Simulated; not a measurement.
# Sn on Nb(110), ontop start, 2x2 cell: photoemission fingerprints

Wanted: core-level shifts and unfolded surface bands for Sn on Nb(110), ontop start, 2x2 cell. Spin–orbit coupling is left out of the bands throughout.

Method: DFT, PBE, plane-wave PAW, default files, scalar-relativistic.

### 1. The structure

The cell holds 4 atoms: 4 Nb. Its edges and angles: a = 3.310 Å, b = 2.867 Å, c = 22.022 Å, α = 90.0°, β = 90.0°, γ = 54.7°. It derives from Nb. Vacuum lies along c.

### 2. The clean face

The clean face is the reference for what the added atoms change.

input.yaml reads:

```yaml
crystal:
  lattice:
    - [3.31, 0.0, 0.0]
    - [1.655, 2.3405234457, 0.0]
    - [0.0, 0.0, 22.0215703372]
  atoms:
    - { symbol: Nb, position: [0.0, 0.0, 0.659424833] }
    - { symbol: Nb, position: [0.5, 0.0, 0.553141611] }
    - { symbol: Nb, position: [0.0, 0.0, 0.446858389] }
    - { symbol: Nb, position: [0.5, 0.0, 0.340575167] }
kpoints:
  mp_grid: { grid: [16, 16, 1] }
scf:
  occupations: { method: fermi_dirac, width: 0.05 }
  n_extra_bands: 12
hamiltonian:
  xc: pbe
  pseudopotentials: { kind: paw }
output:
  forces: true
  write_potential: true
  volumetric_format: []
  dos:
    projected: true
    de: 0.05
    e_range: [-30, 12]
    method: { smearing: { sigma: 0.1, scheme: gaussian } }
efield:
  axis: 3
  dipole_correction: true
relax:
  f_tol: 0.03
  max_steps: 50
  constraints: [{ sites: [2, 3] }]
```

Started as:

```sh
$ dft run input.yaml --threads 8 --pin off --max-ram 20480MiB --backend cpu --events-out ev --progress --plain --runs-dir out
```

Numbers of over 12 decimals in the logs are rounded to 6 here.

The program printed:

```text
scf.n_extra_bands = 12 over 26 filled bands (N_el = 52.0): the run solves 38 bands
Engine: dft, aarch64-unknown-linux-gnu
Pseudopotentials: kind: paw
Pseudopotential: Nb, paw, valence charge 13, recommended cutoff 420 eV (normal), Nb.paw
Functional definition: PBE
  parameter kappa = 0.804
  parameter beta = 0.066725
  exchange = pbe_x(kappa = kappa, mu = beta*pi^2/3)
  correlation = pbe_c(beta = beta)
Crystal: 4 atoms, lattice volume = 170.604 Å³
Basis set: ecut = 420 eV, 3347 PW (Γ), exchange–correlation on 48×40×300 points (8 copies of the dense FFT grid, shifted against one another)
Bands: 38, of which v1, the nominal top of the filled ones, is band 26 counted from 1 (25 counted from 0)
Symmetry: 4 space group operations
k-points: 73 of 256
Non-local potential: Nb, projectors of the file, l = 0: 3, l = 1: 2, l = 2: 2, l = 3: 1
PAW form: soft (Blöchl's): semilocal exchange-correlation on the pseudo side does not see the compensation charge
PAW one-centre angular grid: Nb, 590 points (default); XC on 64 Gauss nodes
Initial density: superposition of atomic densities (neutral atoms: chi_scale 0, normalization atom), corrected by the library's trained network
Initial wavefunctions: pseudopotential atomic-orbital guess
Functional: x = pbe(κ = 0.804, μ = 0.219515), c = pbe(β = 0.066725)
SCF iter   1: F=—  HF=-18207.215434 eV  |F-HF|=—  |Δ(HF+E_count)|=         —  Δρ=1.05e-2  dr2=3.48e0  ethr=1.77e-3  p=0.000 e·Å  D=1.42e-13 V/Å  ΔV_dip=-0.00 eV  dr2_dipole=2.90e-6  V_vac-E_F(+/−)=4.88/4.88 eV  ⟨swp⟩=7.4  Hψ=11995  notcnv=0  defer=36
efield: sawtooth ramp at fractional position 0.9500 (placed from the atoms, in the widest stretch of the axis that holds none; the zero of the levels goes with the place), width 0.1000; the density the first Hamiltonian is built on has a dipole p = 0.000 e·Å; the dipole correction subtracts the counter field D = 1.42e-13 V/Å, which shifts the + side's vacuum level by -0.00 eV against the − side's; the planar-averaged density in the ramp window peaks in size at 2.9e-5 e/Å³
preconditioner: auto → LDOS  [metal: Δε(μ)=0.003 eV  Ē_g=4.469 eV  σ=0.050 eV  W_gap=0.01  n_scr=14 (ndim 8)  ℏωp=12.7 eV  f_vac=0.492  D(μ)=4.91/eV (n_scr^D=16)  β→1.0]
SCF iter   2: F=—  HF=-18207.107962 eV  |F-HF|=—  |Δ(HF+E_count)|=   1.07e-1  Δρ=3.13e-3  dr2=1.68e-1  ethr=1.77e-3  p=-0.000 e·Å  D=-4.60e-7 V/Å  ΔV_dip=0.00 eV  dr2_dipole=1.10e-6  V_vac-E_F(+/−)=4.48/4.48 eV  ⟨swp⟩=1.9  Hψ=3644  notcnv=0  defer=169
SCF iter   3: F=—  HF=-18207.104222 eV  |F-HF|=—  |Δ(HF+E_count)|=   3.74e-3  Δρ=7.89e-4  dr2=1.03e-2  ethr=3.22e-4  p=-0.000 e·Å  D=-2.35e-6 V/Å  ΔV_dip=0.00 eV  dr2_dipole=1.99e-7  V_vac-E_F(+/−)=4.55/4.55 eV  ⟨swp⟩=2.0  Hψ=3087  notcnv=0  defer=239
SCF iter   4: F=—  HF=-18207.103559 eV  |F-HF|=—  |Δ(HF+E_count)|=   6.63e-4  Δρ=1.85e-4  dr2=1.20e-4  ethr=1.97e-5  p=0.000 e·Å  D=6.91e-7 V/Å  ΔV_dip=-0.00 eV  dr2_dipole=2.98e-9  V_vac-E_F(+/−)=4.53/4.53 eV  ⟨swp⟩=2.0  Hψ=3257  notcnv=0  defer=240
iter 5 did not close the SCF: its close was put off for the readings that it lacked (scf_convergence_deferred on its scf_iter line)
SCF iter   5: F=-18207.103558 eV  HF=-18207.103557 eV  |F-HF|=1.06e-6  |Δ(HF+E_count)|=   2.18e-6  Δρ=3.83e-5  dr2=4.32e-6  ethr=2.30e-7  p=0.000 e·Å  D=3.86e-7 V/Å  ΔV_dip=-0.00 eV  dr2_dipole=1.71e-10  V_vac-E_F(+/−)=4.53/4.53 eV  ⟨swp⟩=2.0  Hψ=3462  notcnv=0  defer=238
SCF iter   6: F=-18207.103560 eV  HF=-18207.103561 eV  |F-HF|=5.83e-7  |Δ(HF+E_count)|=   3.66e-6  Δρ=1.23e-5  dr2=1.02e-6  ethr=8.30e-9  p=0.000 e·Å  D=3.00e-7 V/Å  ΔV_dip=-0.00 eV  dr2_dipole=1.96e-12  V_vac-E_F(+/−)=4.53/4.53 eV  ⟨swp⟩=13.8  Hψ=23630  notcnv=0
SCF 1 converged in 6 iterations: F = -18207.103560 eV  dr2 = 1.02e-6
  greatest PAW one-centre occupation: 0.998 electrons in one spin orbital (limit 2), on the Nb atom at site 1 (counted from 0), in its partial waves of l = 0
relax step   1: F+E_penalty+E_count = -18207.10356019 eV  Δ(F+E_penalty+E_count) = +0.000e0 eV  max|allowed force component| = 4.081e-1 eV/Å  Δτ_max = 0.0000 Å  (6 SCF iters, dr2 threshold 2.25e-5 eV, accepted)
Initial density: handed on by an earlier stage of this run
Initial wavefunctions: those handed on with the density
iter 1 solved again at ethr=1.91e-3 eV; its pass at ethr=3.10e-3 eV (dr2=9.96e-1 eV) is discarded
SCF iter   1: F=—  HF=-18207.172202 eV  |F-HF|=—  |Δ(HF+E_count)|=         —  Δρ=1.13e-2  dr2=9.46e-1  ethr=1.91e-3  p=0.000 e·Å  D=2.69e-7 V/Å  ΔV_dip=-0.00 eV  dr2_dipole=9.20e-3  V_vac-E_F(+/−)=4.57/4.57 eV  ⟨swp⟩=1.0  Hψ=10262  notcnv=0  defer=191
efield: sawtooth ramp at fractional position 0.9500 (handed on by an earlier solve), width 0.1000; the density the first Hamiltonian is built on has a dipole p = 0.000 e·Å; the dipole correction subtracts the counter field D = 2.69e-7 V/Å, which shifts the + side's vacuum level by -0.00 eV against the − side's; the planar-averaged density in the ramp window peaks in size at 8.9e-6 e/Å³
preconditioner: auto → LDOS  [metal: Δε(μ)=0.016 eV  Ē_g=4.562 eV  σ=0.050 eV  W_gap=0.08  n_scr=14 (ndim 8)  ℏωp=12.7 eV  f_vac=0.498  D(μ)=4.79/eV (n_scr^D=14)  β→1.0]
SCF iter   2: F=—  HF=-18207.121773 eV  |F-HF|=—  |Δ(HF+E_count)|=   5.04e-2  Δρ=5.05e-3  dr2=1.87e-1  ethr=1.82e-3  p=0.012 e·Å  D=1.24e-2 V/Å  ΔV_dip=-0.27 eV  dr2_dipole=1.62e-3  V_vac-E_F(+/−)=4.26/4.53 eV  ⟨swp⟩=2.2  Hψ=3834  notcnv=0  defer=194
SCF iter   3: F=—  HF=-18207.107788 eV  |F-HF|=—  |Δ(HF+E_count)|=   1.40e-2  Δρ=1.83e-3  dr2=2.53e-2  ethr=3.59e-4  p=0.005 e·Å  D=4.81e-3 V/Å  ΔV_dip=-0.11 eV  dr2_dipole=1.66e-3  V_vac-E_F(+/−)=4.44/4.55 eV  ⟨swp⟩=2.8  Hψ=4238  notcnv=0  defer=235
SCF iter   4: F=—  HF=-18207.104446 eV  |F-HF|=—  |Δ(HF+E_count)|=   3.34e-3  Δρ=3.85e-4  dr2=5.27e-4  ethr=4.86e-5  p=0.005 e·Å  D=5.75e-3 V/Å  ΔV_dip=-0.13 eV  dr2_dipole=1.27e-5  V_vac-E_F(+/−)=4.42/4.54 eV  ⟨swp⟩=2.4  Hψ=4315  notcnv=0  defer=248
SCF iter   5: F=—  HF=-18207.104356 eV  |F-HF|=—  |Δ(HF+E_count)|=   8.96e-5  Δρ=1.10e-4  dr2=3.97e-5  ethr=1.01e-6  p=0.005 e·Å  D=5.71e-3 V/Å  ΔV_dip=-0.13 eV  dr2_dipole=2.86e-6  V_vac-E_F(+/−)=4.42/4.54 eV  ⟨swp⟩=2.5  Hψ=3863  notcnv=0  defer=249
SCF iter   6: F=-18207.104366 eV  HF=-18207.104372 eV  |F-HF|=5.31e-6  |Δ(HF+E_count)|=   1.54e-5  Δρ=3.19e-5  dr2=6.20e-6  ethr=2.00e-8  p=0.005 e·Å  D=5.53e-3 V/Å  ΔV_dip=-0.12 eV  dr2_dipole=2.10e-6  V_vac-E_F(+/−)=4.42/4.54 eV  ⟨swp⟩=17.6  Hψ=24575  notcnv=0
SCF 2 converged in 6 iterations: F = -18207.104366 eV  dr2 = 6.20e-6
  Residual-converged pass: ⟨swp⟩=1.0  Hψ=3066  notcnv=0  max |occ|·‖R‖ = 7.0e-9 eV (tolerance 1.0e-8 eV)  dr2=6.20e-6  dr2_onsite=3.36e-8  max |Δocc| = 4.2e-10
relax step   2: F+E_penalty+E_count = -18207.10436626 eV  Δ(F+E_penalty+E_count) = -8.061e-4 eV  max|allowed force component| = 5.159e-1 eV/Å  Δτ_max = 0.1926 Å  (6 SCF iters, dr2 threshold 1.04e-5 eV, accepted)
iter 1 solved again at ethr=4.84e-4 eV; its pass at ethr=3.10e-3 eV (dr2=2.52e-1 eV) is discarded
SCF iter   1: F=—  HF=-18207.143812 eV  |F-HF|=—  |Δ(HF+E_count)|=         —  Δρ=5.45e-3  dr2=2.55e-1  ethr=4.84e-4  p=0.005 e·Å  D=5.53e-3 V/Å  ΔV_dip=-0.12 eV  dr2_dipole=3.56e-3  V_vac-E_F(+/−)=4.40/4.52 eV  ⟨swp⟩=1.5  Hψ=9172  notcnv=0  defer=232
efield: sawtooth ramp at fractional position 0.9500 (handed on by an earlier solve), width 0.1000; the density the first Hamiltonian is built on has a dipole p = 0.005 e·Å; the dipole correction subtracts the counter field D = 5.53e-3 V/Å, which shifts the + side's vacuum level by -0.12 eV against the − side's; the planar-averaged density in the ramp window peaks in size at 6.3e-6 e/Å³
preconditioner: auto → LDOS  [metal: Δε(μ)=0.012 eV  Ē_g=4.486 eV  σ=0.050 eV  W_gap=0.06  n_scr=14 (ndim 8)  ℏωp=12.7 eV  f_vac=0.494  D(μ)=5.45/eV (n_scr^D=36)  β→1.0]
SCF iter   2: F=—  HF=-18207.130360 eV  |F-HF|=—  |Δ(HF+E_count)|=   1.35e-2  Δρ=1.94e-3  dr2=1.78e-2  ethr=4.84e-4  p=-0.000 e·Å  D=-1.48e-4 V/Å  ΔV_dip=0.00 eV  dr2_dipole=6.94e-6  V_vac-E_F(+/−)=4.55/4.55 eV  ⟨swp⟩=2.2  Hψ=3440  notcnv=0  defer=232
SCF iter   3: F=—  HF=-18207.129131 eV  |F-HF|=—  |Δ(HF+E_count)|=   1.23e-3  Δρ=9.44e-4  dr2=7.11e-3  ethr=3.42e-5  p=0.003 e·Å  D=3.26e-3 V/Å  ΔV_dip=-0.07 eV  dr2_dipole=8.46e-4  V_vac-E_F(+/−)=4.46/4.54 eV  ⟨swp⟩=3.3  Hψ=5442  notcnv=0  defer=234
SCF iter   4: F=—  HF=-18207.128123 eV  |F-HF|=—  |Δ(HF+E_count)|=   1.01e-3  Δρ=2.94e-4  dr2=6.74e-4  ethr=1.37e-5  p=0.003 e·Å  D=2.72e-3 V/Å  ΔV_dip=-0.06 eV  dr2_dipole=9.12e-5  V_vac-E_F(+/−)=4.48/4.54 eV  ⟨swp⟩=1.9  Hψ=3340  notcnv=0  defer=235
SCF iter   5: F=—  HF=-18207.128085 eV  |F-HF|=—  |Δ(HF+E_count)|=   3.77e-5  Δρ=5.31e-5  dr2=2.83e-5  ethr=1.30e-6  p=0.002 e·Å  D=2.55e-3 V/Å  ΔV_dip=-0.06 eV  dr2_dipole=5.80e-6  V_vac-E_F(+/−)=4.48/4.54 eV  ⟨swp⟩=2.1  Hψ=3300  notcnv=0  defer=235
SCF iter   6: F=-18207.128085 eV  HF=-18207.128086 eV  |F-HF|=8.02e-7  |Δ(HF+E_count)|=   5.49e-7  Δρ=1.38e-5  dr2=1.02e-6  ethr=3.20e-8  p=0.002 e·Å  D=2.60e-3 V/Å  ΔV_dip=-0.06 eV  dr2_dipole=3.11e-7  V_vac-E_F(+/−)=4.48/4.54 eV  ⟨swp⟩=16.8  Hψ=23309  notcnv=0
SCF 3 converged in 6 iterations: F = -18207.128085 eV  dr2 = 1.02e-6
relax step   3: F+E_penalty+E_count = -18207.12808502 eV  Δ(F+E_penalty+E_count) = -2.372e-2 eV  max|allowed force component| = 1.889e-2 eV/Å  Δτ_max = 0.0912 Å  (6 SCF iters, dr2 threshold 1.66e-5 eV, accepted)
iter 1 solved again at ethr=1.95e-9 eV; its pass at ethr=3.10e-3 eV (dr2=1.01e-6 eV) is discarded
SCF iter   1: F=—  HF=-18207.128060 eV  |F-HF|=—  |Δ(HF+E_count)|=         —  Δρ=1.38e-5  dr2=1.01e-6  ethr=1.95e-9  p=0.002 e·Å  D=2.60e-3 V/Å  ΔV_dip=-0.06 eV  dr2_dipole=3.09e-7  V_vac-E_F(+/−)=4.48/4.54 eV  ⟨swp⟩=1.0  Hψ=7300  notcnv=0
efield: sawtooth ramp at fractional position 0.9500 (handed on by an earlier solve), width 0.1000; the density the first Hamiltonian is built on has a dipole p = 0.002 e·Å; the dipole correction subtracts the counter field D = 2.60e-3 V/Å, which shifts the + side's vacuum level by -0.06 eV against the − side's; the planar-averaged density in the ramp window peaks in size at 6.4e-6 e/Å³
preconditioner: auto → LDOS  [metal: Δε(μ)=0.029 eV  Ē_g=4.486 eV  σ=0.050 eV  W_gap=0.14  n_scr=14 (ndim 8)  ℏωp=12.7 eV  f_vac=0.494  D(μ)=5.21/eV (n_scr^D=28)  β→1.0]
SCF iter   2: F=—  HF=-18207.128086 eV  |F-HF|=—  |Δ(HF+E_count)|=   2.62e-5  Δρ=9.91e-6  dr2=6.47e-7  ethr=1.95e-9  p=0.002 e·Å  D=2.60e-3 V/Å  ΔV_dip=-0.06 eV  dr2_dipole=8.67e-8  V_vac-E_F(+/−)=4.48/4.54 eV  ⟨swp⟩=2.3  Hψ=4093  notcnv=0
SCF iter   3: F=-18207.128086 eV  HF=-18207.128086 eV  |F-HF|=5.06e-8  |Δ(HF+E_count)|=   3.89e-8  Δρ=2.74e-6  dr2=5.70e-8  ethr=1.92e-10  p=0.002 e·Å  D=2.62e-3 V/Å  ΔV_dip=-0.06 eV  dr2_dipole=2.22e-8  V_vac-E_F(+/−)=4.48/4.54 eV  ⟨swp⟩=9.8  Hψ=19825  notcnv=0
SCF 4 converged in 3 iterations: F = -18207.128086 eV  dr2 = 5.70e-8
relax step   4: F+E_penalty+E_count = -18207.12808600 eV  Δ(F+E_penalty+E_count) = -9.780e-7 eV  max|allowed force component| = 1.875e-2 eV/Å  Δτ_max = 0.0000 Å  (3 SCF iters, accepted)
NSCF: frozen V_eff on 73 k-points
the band table was solved once a step of the walk had ended and its energy, with any forces and stress, was formed, with the checks that follow a solve (14236 applications of the Hamiltonian). They found nothing against the state; the energy, forces and stress were not computed again (output.eigenvalues in the input reference)
WARN: The output density's exchange-correlation potential varies sharply where the density is thin. Do not read a vacuum level from v_tot or v_xc, or from such a field of the output density. On a cell that repeats whose density bears no net charge and no dipole along the vacuum's axis use v_es (v_loc + v_h of the components); under efield.dipole_correction with no amplitude use v_es + v_field, which holds any externa [...]
SCF converged after 3 iterations
Free energy (F): -18207.128086 eV
Harris-Foulkes:  -18207.128086 eV  (|F-HF|=5.06e-8)
Internal energy: -18207.084410 eV  (E = F + TS)
E sigma→0 (E₀):  -18207.106248 eV
Entropy (-TS):   -0.043676 eV (-10.919 meV/atom)
Fermi energy:    5.103069 eV
Dipole field:    D = 0.002407 V/Å  (p = 0.002270 e·Å, saw-weighted, corrected)
Work function:   Φ+ = 4.4815 eV   Φ− = 4.5345 eV
Levels:          The Fermi level and band energies are counted from a zero that moves with the ramp; work functions are not
--- Per-component energies (eV) ---
  E_band       = -934.143981
  E_kinetic    = 1574.491829
  E_local      = -42885.475267  (includes V_loc(G=0)·N_el)
  E_nonlocal   = 481.648018
  E_hartree    = 20586.978599
  E_xc         = -699.150896
  E_vxc        = -847.723706  (∫ρ·V_xc dr)
  E_paw        = -12293.976255  (= ΣΔE_a)
  E_vpaw       = -431.038016  (= ΣTr[D̂ρ^β])
  E_aug_tail   = 0.000026  (compensation charges beyond the density's cutoff)
  E_efield     = 0.000003  (sawtooth field / dipole correction)
  E_vefield    = 0.002798  (∫n·V_field dr)
  E_ewald      = 15028.399534
  E_smearing   = -0.043676  (= −TS)
  E_closure    = -0.000000  (closes the sum)
  Σ components = -18207.128086   (vs F -18207.128086, Δ=0.00e0)
--- Forces (eV/Å), atoms counted from 1 ---
  atom   1  Nb     0.00000000     0.00000000     0.01341334
  atom   2  Nb     0.00000000    -0.00000000    -0.01874594
  atom   3  Nb     0.00000000    -0.00000000    -0.44294181
  atom   4  Nb     0.00000000     0.00000000     0.44835749
  max |Σ_I F_I| component: 8.31e-5 eV/Å
--- Band table (eV; the first three rows and the last of 73) ---
  k-point 0: bands = [... 22 lower, 4.5642, 4.6255, 4.7963, 5.1996, 5.3026, 5.6885, 5.7676, 6.8096, ... 8 higher]
  k-point 1: bands = [... 22 lower, 4.6241, 4.7066, 4.8528, 5.2880, 5.3458, 5.5984, 5.6077, 6.3471, ... 8 higher]
  k-point 2: bands = [... 22 lower, 4.5666, 4.9256, 5.0520, 5.1626, 5.2192, 5.4645, 5.5752, 5.7569, ... 8 higher]
  k-point 72: bands = [... 22 lower, 3.9948, 4.4507, 4.5160, 4.5972, 5.1601, 5.1754, 5.3398, 6.8803, ... 8 higher]
--- Relaxed structure (4 steps of the walk, 4 accepted, 0 SCFs on fresh bases) ---
  F+E_penalty+E_count = -18207.12808600 eV   max|allowed force component| = 1.875e-2 eV/Å
  atoms:
    - { symbol: Nb, position: [1.2027481252796598e-18, -2.4054962505593196e-18, 0.654819] }
    - { symbol: Nb, position: [0.5, 2.892983503789713e-19, 0.553696] }
    - { symbol: Nb, position: [0.0, 0.0, 0.446858389] }
    - { symbol: Nb, position: [0.5, 0.0, 0.340575167] }
```

It took 14 s on 8 threads of Arm Neoverse V2, shared host; peak memory 0.86 GiB; 1.7 min of CPU time.

The steps of the relaxation:

| step | energy less that of the first step (eV) | largest force component (eV/Å) |
| --- | --- | --- |
| 1 | 0.0000 | 0.4081 |
| 2 | -0.0008 | 0.5159 |
| 3 | -0.0245 | 0.0189 |
| 4 | -0.0245 | 0.0187 |

Forces are held to the 4 operations that the run works with; a distortion that breaks them can't arise in this run.

The atoms that moved most (Å):

| atom | dx | dy | dz | length |
| --- | --- | --- | --- | --- |
| Nb1 | 0.000 | 0.000 | -0.101 | 0.101 |
| Nb2 | 0.000 | 0.000 | 0.012 | 0.012 |

Final coordinates:

```xyz
4
Lattice="3.3100 0.0000 0.0000 1.6550 2.3405 0.0000 0.0000 0.0000 22.0216" Properties=species:S:1:pos:R:3
Nb    0.0000    0.0000   14.4201
Nb    1.6550    0.0000   12.1932
Nb    0.0000    0.0000    9.8405
Nb    1.6550    0.0000    7.5000
```

This step gave:

- free energy: -18207.1281 eV
- energy at zero smearing: -18207.1062 eV
- smearing term TS: 0.04368 eV
- Fermi energy: 5.103 eV
- symmetry operations: 4
- zero of energy: Fermi level
- share of occupied states in no projected shell: 0.0074 of the occupied states in the window
- DOS at the Fermi level: 5.204 states/eV/cell
- work function, upper face: 4.479 eV
- work function, lower face: 4.537 eV

Simulated valence spectra by photon energy, shown to 13 eV, since a deeper line would dwarf them at some energies; the 100 % can be that line's tail at the edge; this run's widths, added to any smearing of the DOS itself: Gaussian 0.3 eV, Lorentzian 0.2 eV. The intensity by binding energy, zero at the Fermi level; values in % of the maximum within 13 eV:

| binding energy (eV) | 21.2 eV | 100 eV | 250 eV | 1486.7 eV | 9251.7 eV |
| --- | --- | --- | --- | --- | --- |
| -1.0 | 2.13 | 2.29 | 2.16 | 2.19 | 2.50 |
| -0.5 | 5.14 | 5.50 | 5.20 | 5.26 | 5.96 |
| 0.0 | 40.9 | 43.9 | 41.4 | 41.9 | 47.8 |
| 0.5 | 84.4 | 91.5 | 85.5 | 86.4 | 99.5 |
| 1.0 | 86.2 | 88.7 | 86.5 | 86.7 | 81.3 |
| 1.5 | 94.6 | 94.9 | 94.7 | 94.3 | 80.0 |
| 2.0 | 55.0 | 57.3 | 55.4 | 55.9 | 57.8 |
| 2.5 | 68.7 | 75.5 | 69.8 | 71.5 | 94.5 |
| 3.0 | 50.8 | 59.8 | 52.4 | 54.4 | 91.4 |
| 3.5 | 26.6 | 35.7 | 28.2 | 30.5 | 72.5 |
| 4.0 | 5.07 | 11.1 | 6.08 | 7.78 | 37.4 |
| 4.5 | 2.11 | 6.35 | 2.82 | 4.06 | 25.5 |
| 5.0 | 1.12 | 3.66 | 1.55 | 2.33 | 15.6 |
| 5.5 | 0.732 | 2.15 | 0.976 | 1.41 | 8.76 |
| 6.0 | 0.525 | 0.776 | 0.571 | 0.650 | 1.86 |
| 6.5 | 0.406 | 0.533 | 0.430 | 0.474 | 1.05 |
| 7.0 | 0.325 | 0.413 | 0.343 | 0.376 | 0.768 |
| 7.5 | 0.266 | 0.335 | 0.281 | 0.309 | 0.609 |
| 8.0 | 0.223 | 0.280 | 0.236 | 0.262 | 0.507 |
| 8.5 | 0.190 | 0.239 | 0.202 | 0.226 | 0.438 |
| 9.0 | 0.163 | 0.207 | 0.175 | 0.198 | 0.388 |
| 9.5 | 0.142 | 0.183 | 0.153 | 0.176 | 0.351 |
| 10.0 | 0.125 | 0.163 | 0.136 | 0.159 | 0.324 |
| 10.5 | 0.111 | 0.147 | 0.122 | 0.145 | 0.304 |
| 11.0 | 0.0991 | 0.134 | 0.110 | 0.133 | 0.289 |
| 11.5 | - | 0.123 | 0.0999 | 0.124 | 0.278 |
| 12.0 | - | 0.115 | 0.0915 | 0.117 | 0.271 |
| 12.5 | - | 0.107 | 0.0845 | 0.110 | 0.267 |

The planar mean, electrostatic potential oscillates, so the rows of the table below give means over windows of 1 Å about each position, cut where the curve ends. Its maxima inside the range that stand out by 2 % of the span (Å: eV): 8.7: -0.996, 11.0: -0.981, 13.4: -2.06. Its minima: 7.5: -21.7, 9.8: -21.5, 12.2: -21.5, 14.4: -21.7.

From the Fermi level. The planar mean, electrostatic potential by z; means over each step:

| z (Å) | planar mean, electrostatic potential (eV) |
| --- | --- |
| 0 | 4.51 |
| 1 | 4.53 |
| 2 | 4.54 |
| 3 | 4.53 |
| 4 | 4.51 |
| 5 | 4.26 |
| 6 | 2.00 |
| 7 | -12.7 |
| 8 | -12.5 |
| 9 | -6.14 |
| 10 | -17.5 |
| 11 | -3.47 |
| 12 | -17.2 |
| 13 | -7.12 |
| 14 | -14.1 |
| 15 | -11.1 |
| 16 | 2.36 |
| 17 | 4.25 |
| 18 | 4.46 |
| 19 | 4.48 |
| 20 | 4.48 |
| 21 | 4.48 |

The spectra weight each projected shell by its atomic cross section (Dirac–Hartree–Slater) and angular factor, for unpolarised light with the analyser at 60° from the beam. Broadening, on top of any smearing of the DOS itself: a Gaussian of 0.3 eV and a Lorentzian of 0.2 eV plus 0 times the binding energy (full widths), Fermi edge at 20 K. Each atom is damped by exp[−depth/(λ cos θ)], θ = 45° from the normal, λ from the universal curve. Curves are cut 10 eV under the photon energy, above any shell that the free atom's threshold puts out of reach, or at the lower edge of the window: 11.2 eV at 21.2 eV, 30 eV at 100 eV, 30 eV at 250 eV, 30 eV at 1486.7 eV and 30 eV at 9251.7 eV. Dipole terms alone, which is rough above 3 keV; no background, satellites or final-state effects.

How the area divides among the shells (%):

| shell | 21.2 eV | 100 eV | 250 eV | 1486.7 eV | 9251.7 eV |
| --- | --- | --- | --- | --- | --- |
| Nb 5s | 0.1 | 7.0 | 1.6 | 2.9 | 12.8 |
| Nb 4p | 0.0 | 34.1 | 18.3 | 43.1 | 72.3 |
| Nb 4d | 99.9 | 58.7 | 80.0 | 53.8 | 14.6 |

The window's lower edge cuts through Nb 4p, so the shares at energies that reach it are artefacts of the cut.

At the Fermi level the DOS is 5.20 states/eV a cell, and on the broadened curves Nb 4d holds 85 % of the total there.

[end of part 1 of 5]

[Logs are printed without paths, hosts, clocks, repeated set-up lines and the standing remarks that a program may print on its own settings, such as how far it seeks lower states.]

[Hosts, paths, dates, database ids (printed as entryN), source tags and the programs' standing remarks are cut or masked in the printed files.]

[Maps of the electrostatic potential energy from the program leave out the sawtooth potential of an applied field or a dipole correction, so their vacuum need not be flat; work functions include it.]
